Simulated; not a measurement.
# How many bands does the GW gap of TeWSe (2H monolayer (Janus)) need?, part 2 of 2

Aim: see how the G0W0 gap of TeWSe (2H monolayer (Janus)) on PBEsol moves with empty bands and screening cutoff, and what each rung costs.

G0W0 on PBEsol, plane waves, PAW; PAW set soft_1. Known limits of the many-body steps: not at the basis limit; coarse mesh for a sheet; no spin-orbit coupling.

So far. Step 4 (579 empty bands, screening to 90 eV): Against the run with 6×6×1 mesh, 269 empty bands, screening to 54 eV, PAW set soft_1 files, the gap moves by +0.012 eV.

**5. Changing the k mesh: 3×3×1 mesh, 269 empty bands, screening to 54 eV, PAW set soft_1 files**

A second mesh at equal bands and cutoff isolates the sampling error. Bands and cutoff differ from the step before, so it is read against an earlier run that matches them.

File input.yaml:

```yaml
crystal:
  lattice:
    - [3.3814410947, 0.0, 0.0]
    - [-1.6907205473, 2.9284138894, 0.0]
    - [0.0, 0.0, 30.2]
  atoms:
    - { symbol: W, position: [0.3333333333, 0.6666666667, 0.5041438532] }
    - { symbol: Se, position: [0.6666666667, 0.3333333333, 0.5577226774] }
    - { symbol: Te, position: [0.6666666667, 0.3333333333, 0.4422773226] }
  periodic: [true, true, false]
kpoints:
  mp_grid: { grid: [3, 3, 1] }
hamiltonian:
  xc: pbesol
  pseudopotentials: { kind: paw, paw: { folder: soft_1 }, xc_functional: pbe }
scf:
  occupations: { method: fixed }
gw:
  n_empty_bands: 269
  ecut_chi: 54.0
  qp_bands: [v2, c2]
  qp_kpoints: band_edges
  screening: { model: contour_deformation }
```

On the command line:

```sh
dft run input.yaml --threads 4 --pin off --max-ram 17510MiB --backend cpu --events-out ev --progress --plain --runs-dir out
```

Numbers of over 12 decimals in the logs are rounded to 6 here.

The log of the run:

```text
[...]
Crystal: 3 atoms, lattice volume = 299.048 Å³
Basis set: ecut = 420 eV, 5885 PW (Γ)
Bands: 28, of which v1, the nominal top of the filled ones, is band 23 counted from 1 (22 counted from 0)
Symmetry: 6 space group operations
[...]
k-points: 3 of 9 (time reversal used)
[...]
1    24     -3.1094   -12.9555    -3.7936   -17.2763  0.7048    -2.5661    -2.5823  root
     1    25     -2.6155   -14.8478    -3.8839   -19.3774  0.6948    -1.9424    -1.9698  root
     2    22     -7.0343   -18.6304     2.3508   -16.2959  0.6875    -7.0180    -7.0179  root
     2    23     -4.8851   -18.1515     0.9799   -17.3350  0.7010    -4.7227    -4.7216  root
     2    24     -3.4064   -14.4977    -4.2545   -19.4385  0.6924    -2.6900    -2.7201  root
     2    25     -2.5145   -12.7992    -3.7753   -17.0893  0.7102    -1.9843    -1.9997  root
[key lines of the parts left out:]
SCF converged after 10 iterations
Free energy (F): -22584.294818 eV
Fermi energy:    -4.885052 eV
```

The job ended after 28 s (4 threads of Arm Neoverse V1, shared host; peak memory 1.7 GiB; 1.7 min of CPU time).

Numbers from this step:

```yaml
bands_summed: 292
plane_waves_in_the_screening_matrix: 241
g0w0_gap_on_the_mesh: 2.002 eV
k_of_the_valence_top: 0.3333, 0.3333, 0
k_of_the_conduction_bottom: 0.3333, 0.3333, 0
starting_gap_on_the_mesh: 1.479 eV
least_direct_g0w0_gap_on_the_computed_points: 2.002 eV
```

Against the run with 6×6×1 mesh, 269 empty bands, screening to 54 eV, PAW set soft_1 files, the gap moves by −0.07 eV. A band edge is found at another k point on this mesh.

**6. Changing the k mesh: 9×9×1 mesh, 269 empty bands, screening to 54 eV, PAW set soft_1 files**

Edit input.yaml of step 5 so:

```diff
@@ -11,3 +11,3 @@
 kpoints:
-  mp_grid: { grid: [3, 3, 1] }
+  mp_grid: { grid: [9, 9, 1] }
 hamiltonian:
```

The log of the run:

```text
[...]
Crystal: 3 atoms, lattice volume = 299.048 Å³
Basis set: ecut = 420 eV, 5885 PW (Γ)
Bands: 28, of which v1, the nominal top of the filled ones, is band 23 counted from 1 (22 counted from 0)
Symmetry: 6 space group operations
[...]
k-points: 12 of 81 (time reversal used)
[...]
1    25     -2.0650   -12.5836    -3.6101   -16.9335  0.7343    -1.3001    -1.3251  root
[...]
11    22     -7.0512   -18.7385     2.2537   -16.3336  0.7079    -7.2032    -7.2025  root
    11    23     -4.9965   -17.7274     0.3958   -17.4146  0.7305    -4.9136    -4.9134  root
    11    24     -3.4984   -15.2797    -3.4142   -19.4603  0.7258    -2.7144    -2.7321  root
    11    25     -2.5612   -12.7433    -3.6496   -17.0975  0.7362    -1.8389    -1.8566  root
[key lines of the parts left out:]
SCF converged after 10 iterations
Free energy (F): -22584.276796 eV
Fermi energy:    -4.996454 eV
```

Elapsed: 6.3 min, on 4 threads; peak memory 2.3 GiB; 25 min of CPU time.

This step gave:

```yaml
bands_summed: 292
plane_waves_in_the_screening_matrix: 241
g0w0_gap_on_the_mesh: 2.159 eV
k_of_the_valence_top: 0.3333, 0.3333, 0
k_of_the_conduction_bottom: 0.1111, 0.2222, 0
starting_gap_on_the_mesh: 1.498 eV
least_direct_g0w0_gap_on_the_computed_points: 2.181 eV
```

Against the run with 3×3×1 mesh, 269 empty bands, screening to 54 eV, PAW set soft_1 files, the gap moves by +0.16 eV. A band edge is found at another k point on this mesh.

**7. Convergence and cost**

Times are wall times on 4 threads of Arm Neoverse V1, shared host, good to a factor of about two.

```csv
mesh,files,frequency,bands summed,cutoff (eV),start (eV),G0W0 (eV),time,host memory (GiB)
6×6×1,PAW set soft_1,contour deformation,118,27,1.497,2.021,29 s,1.0
6×6×1,PAW set soft_1,contour deformation,292,54,1.497,2.075,1.9 min,2.4
6×6×1,PAW set soft_1,contour deformation,602,90,1.497,2.087,8.9 min,6.1
3×3×1,PAW set soft_1,contour deformation,292,54,1.479,2.002,28 s,1.7
9×9×1,PAW set soft_1,contour deformation,292,54,1.498,2.159,6.3 min,2.3
```

The parts of the quasiparticle energy at the two band edges (eV; QP = start + Σx + Σc − Vxc):

```csv
run,edge,start,Σx,Σc,Vxc,Z,QP
118 bands,valence top,-4.99,-17.81,0.87,-17.41,0.73,-4.52
118 bands,conduction bottom,-3.48,-12.87,-2.90,-16.76,0.74,-2.49
292 bands,valence top,-4.99,-17.81,0.48,-17.41,0.73,-4.91
292 bands,conduction bottom,-3.48,-12.87,-3.24,-16.76,0.74,-2.83
602 bands,valence top,-4.99,-17.81,0.26,-17.41,0.72,-5.13
602 bands,conduction bottom,-3.47,-12.87,-3.45,-16.76,0.73,-3.04
```

 Where G0W0 reorders the edges (118 bands, 292 bands and 602 bands), the two states listed lie further apart at the start than the starting gap.

**8. What came out**

| Property | Result |
| --- | --- |
| 118 bands, 27 eV | 2.021 eV |
| 292 bands, 54 eV | 2.075 eV |
| 602 bands, 90 eV | 2.087 eV |
| estimated limit in bands and cutoff | 2.10 eV |
| mesh and start | 6×6×1, PBEsol |

**Reading.** A line in one over the bands through the two highest rungs gives 2.10 eV, +0.01 eV from the top rung; the pair below gives 2.11 eV, so the series converges faster than that law. The rungs stand 0.08 eV (118 bands), 0.02 eV (292 bands) and 0.01 eV (602 bands) from it. From 118 to 602 bands the gap moves by +0.07 eV while the time grows 19-fold. Σc changes by −0.61 eV at the valence top and −0.55 eV at the conduction bottom, so the levels themselves move more than the gap between them. On the 3×3×1 mesh in place of 6×6×1 the gap differs by −0.07 eV, of which −0.02 eV is already in the start. On the 9×9×1 mesh in place of 6×6×1 the gap differs by +0.08 eV, of which +0.001 eV is already in the start. The cheapest rung within 0.1 eV of this estimate is that with 118 bands (29 s). The mesh in the plane is coarse for a sheet; gap and any exciton binding can still move on denser ones. The many-body steps are scalar-relativistic: spin-orbit coupling is not in them.

[Paths, hosts, dates, memory and timing lines, banners, echoed tables and standing remarks are left out of the program output.]

[Logs are printed without paths, hosts, clocks, repeated set-up lines and the standing remarks that a program may print on its own settings, such as how far it seeks lower states.]

[Runs of the session that timed out or met a known fault of the program may be left out.]

[Cells called generated may have been cut or substituted from an entry of the Crystallography Open Database or the Materials Project.]

[Hosts, paths, dates, database ids (printed as entryN), source tags and the programs' standing remarks are cut or masked in the printed files.]
